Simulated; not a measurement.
**C(111) slab, H on both faces (128 atoms): support functions against a reference**

Aim: test how closely localised support functions follow the reference on C(111) slab, H on both faces (128 atoms), and at what cost. A setting counts as converged where the r.m.s. difference of forces stays under 1 % of the r.m.s. force.

Main program and level: unnamed code; Kohn-Sham DFT, PBE+D3(BJ), PAW (set soft_2), plane waves.

**1. The starting structure**

The cell holds 128 atoms: 96 C and 32 H. Its edges and angles: a = 10.089 Å, b = 10.089 Å, c = 18.814 Å, α = 90.0°, β = 90.0°, γ = 120.0°. It derives from C (diamond-structure). Diamond-structure C (a = 3.567 Å), (111) slab of 6 atomic planes, 4 x 4 surface cells, H on the broken bonds of both faces, 12 Å of vacuum; displaced by a Gaussian of 0.02 Å. Regions: slab, 96 atoms (96 C); hydrogen, 32 atoms (32 H). Vacuum lies along c.

What the set-up can't give: Beside vacuum, support functions can miss their usual error bounds without a warning. Only the Γ point is sampled, in a cell whose shortest periodic width is 9 Å.

**2. Plane-wave single point**

The first run uses the default basis; a harder plane-wave run follows as the reference for the support functions.

input.yaml

```yaml
crystal:
  lattice:
    - [10.089, 0.0, 0.0]
    - [-5.0445, 8.73733, 0.0]
    - [0.0, 0.0, 18.81367]
  atoms:
    - { symbol: C, position: [0.33221, 0.91715, 0.40534] }
    - { symbol: C, position: [0.25004, 0.00018, 0.3785] }
    - { symbol: C, position: [0.16243, 0.82963, 0.51349] }
    - { symbol: C, position: [0.33217, 0.91389, 0.48784] }
    - { symbol: C, position: [0.25346, 0.00139, 0.6228] }
    - { symbol: C, position: [0.16704, 0.83509, 0.59593] }
    - { symbol: C, position: [0.33305, 0.66793, 0.40611] }
    - { symbol: C, position: [0.24664, 0.75011, 0.37632] }
    - { symbol: C, position: [0.1651, 0.58373, 0.51117] }
    - { symbol: C, position: [0.32822, 0.6647, 0.48684] }
    - { symbol: C, position: [0.25293, 0.75234, 0.62394] }
    - { symbol: C, position: [0.1724, 0.58491, 0.59587] }
    - { symbol: C, position: [0.58094, 0.91461, 0.40467] }
    - { symbol: C, position: [0.49849, 0.00022, 0.37628] }
    - { symbol: C, position: [0.41567, 0.83236, 0.51299] }
    - { symbol: C, position: [0.58795, 0.91859, 0.48708] }
    - { symbol: C, position: [0.49887, 0.99986, 0.62492] }
    - { symbol: C, position: [0.41965, 0.83384, 0.59682] }
    - { symbol: C, position: [0.33591, 0.41942, 0.40352] }
    - { symbol: C, position: [0.25063, 0.49864, 0.37711] }
    - { symbol: C, position: [0.16826, 0.33998, 0.51267] }
    - { symbol: C, position: [0.3345, 0.41942, 0.48712] }
    - { symbol: C, position: [0.2519, 0.49997, 0.62313] }
    - { symbol: C, position: [0.16907, 0.33385, 0.59508] }
    - { symbol: C, position: [0.5781, 0.66706, 0.40343] }
    - { symbol: C, position: [0.49989, 0.74873, 0.37464] }
    - { symbol: C, position: [0.4161, 0.58063, 0.51223] }
    - { symbol: C, position: [0.58543, 0.66674, 0.48663] }
    - { symbol: C, position: [0.50134, 0.75039, 0.6227] }
    - { symbol: C, position: [0.41589, 0.58685, 0.59639] }
    - { symbol: C, position: [0.83367, 0.91604, 0.40543] }
    - { symbol: C, position: [0.74755, 0.00082, 0.37725] }
    [... 90 atom lines left out ...]
    - { symbol: H, position: [0.74964, 0.25071, 0.3174] }
    - { symbol: H, position: [0.75072, 0.24901, 0.6819] }
    - { symbol: H, position: [0.99864, 0.49996, 0.31782] }
    - { symbol: H, position: [0.99832, 0.50014, 0.6782] }
    - { symbol: H, position: [0.00093, 0.25016, 0.3183] }
    - { symbol: H, position: [0.99458, 0.24731, 0.68087] }
kpoints:
  mp_grid: { grid: [1, 1, 1] }
hamiltonian:
  xc: pbe
  dispersion: d3bj
scf:
  occupations: { method: gaussian, width: 0.05 }
output:
  forces: true
  populations: true
  dos:
    method: { smearing: { sigma: 0.08 } }
    de: 0.1
    projected:
      site_lists:
        C: [C]
        H: [H]
        hydrogen: [96, 97, 98, 99, 100, 101, 102, 103, 104, 105, 106, 107, 108, 109, 110, 111, 112, 113, 114, 115, 116, 117, 118, 119, 120, 121, 122, 123, 124, 125, 126, 127]
  eigenvalues: true
  write_density: true
  write_potential: true
  volumetric_format: npy
```

Launch:

```console
> dft run input.yaml --threads 4 --pin off --max-ram 8192MiB --backend cpu --events-out ev --progress --plain --runs-dir out
```

Numbers of over 12 decimals in the logs are rounded to 6 here.

The log of the run:

```text
Engine: dft, aarch64-unknown-linux-gnu
Pseudopotentials: kind: paw
Pseudopotential: C, paw, valence charge 4, recommended cutoff 420 eV (normal), C.paw
Pseudopotential: H, paw, valence charge 1, recommended cutoff 420 eV (normal), H.paw
[... 5 lines on functional and potentials left out ...]
Crystal: 128 atoms, lattice volume = 1658.442 Å³
Basis set: ecut = 420 eV, 32379 PW (Γ), exchange–correlation on 144×144×256 points (8 copies of the dense FFT grid, shifted against one another)
Bands: 336, of which v1, the nominal top of the filled ones, is band 208 counted from 1 (207 counted from 0)
Symmetry: 1 space group operations
Space group: P1 (ITA 1), of the structure as read, at distance tolerance 1.2e-4 Å
k-points: 1
[... 5 lines on functional and potentials left out ...]
Initial density: superposition of atomic densities (neutral atoms: chi_scale 0, normalization atom), corrected by the library's trained network
Initial wavefunctions: pseudopotential atomic-orbital guess
Functional: x = pbe(κ = 0.804, μ = 0.219515), c = pbe(β = 0.066725)
SCF iter   1: F=—  HF=-24605.395990 eV  |F-HF|=—  |Δ(HF+E_count)|=         —  Δρ=3.58e-3  dr2=9.14e-1  ethr=1.77e-3  ⟨swp⟩=8.0  Hψ=1699  notcnv=0  defer=107
preconditioner: auto → Resta (q_TF=auto, 2.167 Å⁻¹)  ε∞=2.4  [insulator: Δε(μ)=3.087 eV  Ē_g=15.852 eV  σ=0.050 eV  W_gap=1.00  n_scr=300 (ndim 8)  ℏωp=18.6 eV  f_vac=0.531  D(μ)=0.00/eV (n_scr^D=0)  ε∞_Penn≈2.4  vacuum switching on, ρ_ref=1.8e-2 e/Å³]
SCF iter   2: F=—  HF=-24605.240650 eV  |F-HF|=—  |Δ(HF+E_count)|=   1.55e-1  Δρ=2.81e-3  dr2=9.69e-2  ethr=2.20e-4  ⟨swp⟩=2.0  Hψ=457  notcnv=0  defer=120
SCF iter   3: F=—  HF=-24605.237968 eV  |F-HF|=—  |Δ(HF+E_count)|=   2.68e-3  Δρ=1.23e-3  dr2=2.01e-2  ethr=2.33e-5  ⟨swp⟩=2.0  Hψ=350  notcnv=0  defer=120
SCF iter   4: F=—  HF=-24605.240315 eV  |F-HF|=—  |Δ(HF+E_count)|=   2.35e-3  Δρ=2.78e-4  dr2=1.18e-3  ethr=4.83e-6  ⟨swp⟩=3.0  Hψ=399  notcnv=0  defer=120
SCF iter   5: F=—  HF=-24605.240183 eV  |F-HF|=—  |Δ(HF+E_count)|=   1.32e-4  Δρ=8.25e-5  dr2=8.46e-5  ethr=2.83e-7  ⟨swp⟩=2.0  Hψ=416  notcnv=0  defer=120
SCF iter   6: F=—  HF=-24605.241011 eV  |F-HF|=—  |Δ(HF+E_count)|=   8.27e-4  Δρ=2.08e-5  dr2=6.31e-6  ethr=2.03e-8  ⟨swp⟩=2.0  Hψ=536  notcnv=0  defer=120
SCF iter   7: F=—  HF=-24605.241013 eV  |F-HF|=—  |Δ(HF+E_count)|=   2.64e-6  Δρ=4.81e-6  dr2=3.11e-7  ethr=1.52e-9  ⟨swp⟩=2.0  Hψ=412  notcnv=0  defer=120
SCF iter   8: F=-24605.241013 eV  HF=-24605.241013 eV  |F-HF|=6.50e-8  |Δ(HF+E_count)|=   2.09e-7  Δρ=2.08e-6  dr2=9.64e-8  ethr=2.40e-11  ⟨swp⟩=34.0  Hψ=4118  notcnv=0
SCF 1 converged in 8 iterations: F = -24605.241013 eV  dr2 = 9.64e-8
  greatest PAW one-centre occupation: 0.658 electrons in one spin orbital (limit 2), on the C atom at site 28 (counted from 0), in its partial waves of l = 0
WARN: The output density's exchange-correlation potential varies sharply where the density is thin. Do not read a vacuum level from v_tot or v_xc, or from such a field of the output density. On a cell that repeats whose density bears no net charge and no dipole along the vacuum's axis use v_es (v_loc + v_h of the components); [...]
SCF converged after 8 iterations
Free energy (F): -24605.241013 eV
Harris-Foulkes:  -24605.241013 eV  (|F-HF|=6.50e-8)
Internal energy: -24605.241013 eV  (E = F + TS)
E sigma→0 (E₀):  -24605.241013 eV
Fermi energy:    3.511583 eV
--- Per-component energies (eV) ---
  E_band       = -2580.549282
  E_kinetic    = 9307.637837
  E_local      = -239027.089008  (includes V_loc(G=0)·N_el)
  E_nonlocal   = 2618.172146
  E_hartree    = 115678.774320
  E_xc         = -4960.306105
  E_vxc        = -6169.396055  (∫ρ·V_xc dr)
  E_paw        = -9547.682765  (= ΣΔE_a)
  E_vpaw       = -667.343061  (= ΣTr[D̂ρ^β])
  E_aug_tail   = -0.043876  (compensation charges beyond the density's cutoff)
  E_ewald      = 101341.055115
  E_disp       = -15.758678  (pairwise vdW)
  E_smearing   = -0.000000  (= −TS)
  E_closure    = 0.000000  (closes the sum)
  Σ components = -24605.241013   (vs F -24605.241013, Δ=0.00e0)
--- Forces (eV/Å), atoms counted from 1 ---
  atom   1  C      0.11378690    -0.25187950    -1.25428862
  atom   2  C     -0.26954311     0.21584115    -0.39648321
  atom   3  C      1.22424679     1.55522110     0.20363264
  atom   4  C      0.07055223     0.64147135    -0.96515411
  atom   5  C     -0.66400946    -0.26650414    -1.52790883
  atom   6  C      0.36640639    -0.90948483     0.59445216
  atom   7  C     -0.15722978    -0.51619416    -2.76487588
  atom   8  C      2.00937385     0.43846031     2.11206402
  atom   9  C      0.24633967    -0.42053785     1.98492675
  atom  10  C      2.05256691     0.71182642    -0.81419866
  atom  11  C     -0.08099874    -0.55945606    -2.70082342
  atom  12  C     -2.43322935    -0.40087172     0.48709273
  atom  13  C      0.43738503     0.98548915    -1.51514136
  atom  14  C      0.09260383    -0.22440646     2.13538998
[...]
atom 127  H      0.07558426    -0.09289064    -0.52593904
  atom 128  H      0.35144227     0.02081558     0.61713530
  max |Σ_I F_I| component: 8.68e-5 eV/Å
--- Band table (eV) ---
  k-point 0: bands = ["-18.3556", "-16.9236", "-16.9017", "-16.8789", [... 320 levels ...], "11.3308", "11.3894", "11.4975", "11.7032", "11.7050", "11.7110", "11.7171", "11.7226", "11.7308", "11.9248", "11.9621", "11.9785"]
--- Löwdin populations: 128 sites ---
  site symbol       q [e]
     0      C      3.9648
     1      C      4.1250
     2      C      3.9846
[...]
127      H      0.8451
  spilling = 0.005257 (of n_electrons = 416.000000)
```

Wall time 24 s (4 threads of Arm Neoverse V2, shared host); peak memory 1.9 GiB; 80 s of CPU time.

The program notes that the exchange-correlation potential is rough where the density is thin.

Numbers from this run:

```yaml
free_energy: -24605.2410 eV
free_energy_per_atom: -192.2284 eV/atom
scf_cycles: 8
r_m_s_force_component: 1.067 eV/Å
longest_force: 4.613 eV/Å
fermi_energy: 3.512 eV
spacing_of_highest_filled_and_lowest_empty_level: 2.639 eV
potential_in_mid_vacuum_over_the_fermi_level: 2.183 eV
potential_4p5_a_over_the_upper_face: 2.174 eV
potential_4p5_a_under_the_lower_face: 2.192 eV
spilling_of_the_projection: 0.005257
```

The r.m.s. force component of 1.1 eV/Å sets the scale for the differences below.

**3. Plane waves at 750 eV (750 eV)**

The grid of the support functions holds more waves than the default cutoff, so they are judged against a harder plane-wave run.

input.yaml, the sections that differ from step 2:

```yaml
output:
  forces: true
  eigenvalues: true
basis:
  ecutwfc: "750 eV"
# crystal, kpoints, hamiltonian, scf: as in step 2
```

The log of the run:

```text
[...]
Crystal: 128 atoms, lattice volume = 1658.442 Å³
Basis set: ecut = 750 eV, 77377 PW (Γ), exchange–correlation on 192×192×360 points (8 copies of the dense FFT grid, shifted against one another)
Bands: 336, of which v1, the nominal top of the filled ones, is band 208 counted from 1 (207 counted from 0)
Symmetry: 1 space group operations
[...]
k-points: 1
[...]
SCF iter   1: F=—  HF=-24605.861179 eV  |F-HF|=—  |Δ(HF+E_count)|=         —  Δρ=3.63e-3  dr2=9.19e-1  ethr=1.77e-3  ⟨swp⟩=8.0  Hψ=1701  notcnv=0  defer=107
[...]
SCF iter   3: F=—  HF=-24605.699488 eV  |F-HF|=—  |Δ(HF+E_count)|=   3.70e-3  Δρ=1.24e-3  dr2=2.00e-2  ethr=2.34e-5  ⟨swp⟩=2.0  Hψ=350  notcnv=0  defer=25
automatic band count: iteration 3 solves 241 bands in place of 336: the levels show a gap, and the empty bands left out lie too high to hold charge; the band table lists the bands solved (type scf.n_extra_bands for more)
SCF iter   4: F=—  HF=-24605.701458 eV  |F-HF|=—  |Δ(HF+E_count)|=   1.97e-3  Δρ=2.77e-4  dr2=1.18e-3  ethr=4.82e-6  ⟨swp⟩=3.0  Hψ=401  notcnv=0  defer=25
[...]
SCF iter   9: F=-24605.701463 eV  HF=-24605.701463 eV  |F-HF|=7.86e-10  |Δ(HF+E_count)|=   1.41e-8  Δρ=5.22e-7  dr2=4.54e-9  ethr=2.40e-11  ⟨swp⟩=8.0  Hψ=899  notcnv=0
SCF 1 converged in 9 iterations: F = -24605.701463 eV  dr2 = 4.54e-9
[...]
SCF converged after 9 iterations
Free energy (F): -24605.701463 eV
[...]
Internal energy: -24605.701463 eV  (E = F + TS)
E sigma→0 (E₀):  -24605.701463 eV
Fermi energy:    3.510269 eV
[...]
Σ components = -24605.701463   (vs F -24605.701463, Δ=0.00e0)
--- Forces (eV/Å), atoms counted from 1 ---
  atom   1  C      0.11394438    -0.25182723    -1.25160022
  atom   2  C     -0.26932579     0.21603255    -0.40447848
  atom   3  C      1.22466686     1.55544558     0.20408575
  atom   4  C      0.07095873     0.64184815    -0.96594558
[...]
atom 128  H      0.35173379     0.02084056     0.61018730
  max |Σ_I F_I| component: 7.38e-6 eV/Å
--- Band table (eV) ---
[...]
```

It took 25 s on 4 threads; peak memory 4 GiB.

Forces differ from the reference by 3.2 meV/Å r.m.s., 0.30 % of their size, well within a tolerance of 1 %; the energy by -3.6 meV/atom.

**4. Support functions medium**

The cell is solved in localised support functions. Besides, the program derives a nominal cutoff of 420 eV for this run, against the reference's 750.

This step: Kohn-Sham DFT, PBE+D3(BJ), PAW (set soft_2), localised support functions (medium).

input.yaml, the sections that differ from step 3:

```yaml
scf:
  occupations: { method: gaussian, width: 0.05 }
  eigensolver: { kind: { support_functions: { accuracy: medium } } }
  mixing: { beta: 0.4 }
  max_iter: 150
# crystal, kpoints, hamiltonian, output: as in step 3
# basis: removed
```

The log of the run:

```text
Warning: scf.eigensolver.kind.support_functions: disabling space-group detection — the functions' gradient is summed over unrotated k-points, so no spatial operation reduces the k-mesh or symmetrises the density; time reversal is kept, so that k and −k are solved as one point where they differ and the mesh holds both, and exact exchange and, on two spinor components, a DFT+U term hold to it where the run has them: [...]
settings of this run that can trade accuracy for cost: scf.eigensolver.kind.support_functions [...]
[...]
Crystal: 128 atoms, lattice volume = 1658.442 Å³
Basis set: ecut = 420 eV, 32379 PW (Γ), exchange–correlation on 144×144×256 points (8 copies of the dense FFT grid, shifted against one another)
Bands: 250, of which v1, the nominal top of the filled ones, is band 208 counted from 1 (207 counted from 0)
Symmetry: 1 space group operations
k-points: 1
[...]
SCF iter   1: F=—  HF=-24628.965647 eV  |F-HF|=—  |Δ(HF+E_count)|=         —  Δρ=8.03e-2  dr2=1.01e2  ethr=1.00e-1
[...]
SCF iter  11: F=—  HF=-24605.714780 eV  |F-HF|=—  |Δ(HF+E_count)|=   9.16e-4  Δρ=3.23e-5  dr2=1.68e-5  ethr=3.08e-8  κ⁻¹=1.2e-6(r=7)
SCF iter  12: F=-24605.715479 eV  HF=-24605.715478 eV  |F-HF|=5.37e-7  |Δ(HF+E_count)|=   6.99e-4  Δρ=8.12e-6  dr2=7.29e-7  ethr=4.05e-9
SCF 1 converged in 12 iterations: F = -24605.722202 eV  dr2 = 7.29e-7
[...]
SCF converged after 12 iterations
Stability not checked: this state was not tested for a lower state beside it, because the mixer in use, unlike msr1, does not test its closes by its own steps (another_mixer; see scf.mixing.algorithm and scf.lower_state_search)
Free energy (F): -24605.722202 eV
[...]
Internal energy: -24605.722202 eV  (E = F + TS)
E sigma→0 (E₀):  -24605.722202 eV
Fermi energy:    3.510274 eV
[...]
Σ components = -24605.722202   (vs F -24605.722202, Δ=0.00e0)
--- Forces (eV/Å), atoms counted from 1 ---
  atom   1  C      0.11397146    -0.25181501    -1.25102553
  atom   2  C     -0.26922486     0.21615266    -0.40684357
  atom   3  C      1.22471572     1.55530115     0.20417615
  atom   4  C      0.07088827     0.64172708    -0.96581810
[...]
atom 128  H      0.35177777     0.02091215     0.60976485
  max |Σ_I F_I| component: 1.12e-2 eV/Å
--- Band table (eV) ---
[...]
```

It took 89 s on 4 threads; peak memory 3.6 GiB; 5.8 min of CPU time.

The program notes that the band table was not solved further than the SCF left it and it switched symmetry off.

Keys that differ from the reference: basis.ecutwfc removed, support_functions.accuracy = "medium", scf.max_iter = 150 and scf.mixing.beta = 0.4.

Forces differ from the reference by 0.73 meV/Å r.m.s., 0.068 % of their size, well within a tolerance of 1 %; the energy by -0.16 meV/atom. It took 3.5 times the reference's time (shared host, so rough).

**5. Support functions low**

With localised support functions most steps grow linearly with size, though the diagonalisation grows faster unless the density matrix is cut; this run measures error and cost at this size. Besides, the program derives a nominal cutoff of 420 eV for this run, against the reference's 750.

This step: Kohn-Sham DFT, PBE+D3(BJ), PAW (set soft_2), localised support functions (low).

input.yaml, the sections that differ from step 4:

```yaml
scf:
  occupations: { method: gaussian, width: 0.05 }
  eigensolver: { kind: { support_functions: { accuracy: low } } }
  mixing: { beta: 0.4 }
  max_iter: 150
# crystal, kpoints, hamiltonian, output: as in step 4
```

The log of the run:

```text
[...]
Crystal: 128 atoms, lattice volume = 1658.442 Å³
Basis set: ecut = 420 eV, 32379 PW (Γ), exchange–correlation on 144×144×256 points (8 copies of the dense FFT grid, shifted against one another)
Bands: 250, of which v1, the nominal top of the filled ones, is band 208 counted from 1 (207 counted from 0)
Symmetry: 1 space group operations
k-points: 1
[...]
SCF iter   1: F=—  HF=-24628.964659 eV  |F-HF|=—  |Δ(HF+E_count)|=         —  Δρ=8.04e-2  dr2=1.01e2  ethr=1.00e-1
[...]
SCF iter  10: F=—  HF=-24605.712472 eV  |F-HF|=—  |Δ(HF+E_count)|=   1.66e-3  Δρ=7.63e-5  dr2=1.24e-4  ethr=1.19e-7  κ⁻¹=1.7e-7(r=7)
SCF iter  11: F=-24605.713529 eV  HF=-24605.713532 eV  |F-HF|=2.85e-6  |Δ(HF+E_count)|=   1.06e-3  Δρ=3.38e-5  dr2=1.98e-5  ethr=2.98e-8
SCF 1 converged in 11 iterations: F = -24605.722193 eV  dr2 = 1.98e-5
[...]
SCF converged after 11 iterations
[...]
Free energy (F): -24605.722193 eV
[...]
Internal energy: -24605.722193 eV  (E = F + TS)
E sigma→0 (E₀):  -24605.722193 eV
Fermi energy:    3.510824 eV
[...]
Σ components = -24605.722193   (vs F -24605.722193, Δ=0.00e0)
--- Forces (eV/Å), atoms counted from 1 ---
  atom   1  C      0.11367400    -0.25181403    -1.25104051
  atom   2  C     -0.26925059     0.21609633    -0.40663745
  atom   3  C      1.22473869     1.55529556     0.20396161
  atom   4  C      0.07074144     0.64172152    -0.96564892
[...]
atom 128  H      0.35171990     0.02081310     0.61071151
  max |Σ_I F_I| component: 1.20e-2 eV/Å
--- Band table (eV) ---
[...]
```

The job ended after 78 s (4 threads; peak memory 3.5 GiB).

Keys that differ from the reference: basis.ecutwfc removed, support_functions.accuracy = "low", scf.max_iter = 150 and scf.mixing.beta = 0.4.

Forces differ from the reference by 0.66 meV/Å r.m.s., 0.062 % of their size, well within a tolerance of 1 %; the energy by -0.16 meV/atom. It took 3.1 times the reference's time (shared host, so rough).

(Part 1 of 3 ends here.)

[Logs are printed without paths, hosts, clocks, repeated set-up lines and the standing remarks that a program may print on its own settings, such as how far it seeks lower states.]

[Hosts, paths, dates, database ids (printed as entryN), source tags and the programs' standing remarks are cut or masked in the printed files.]
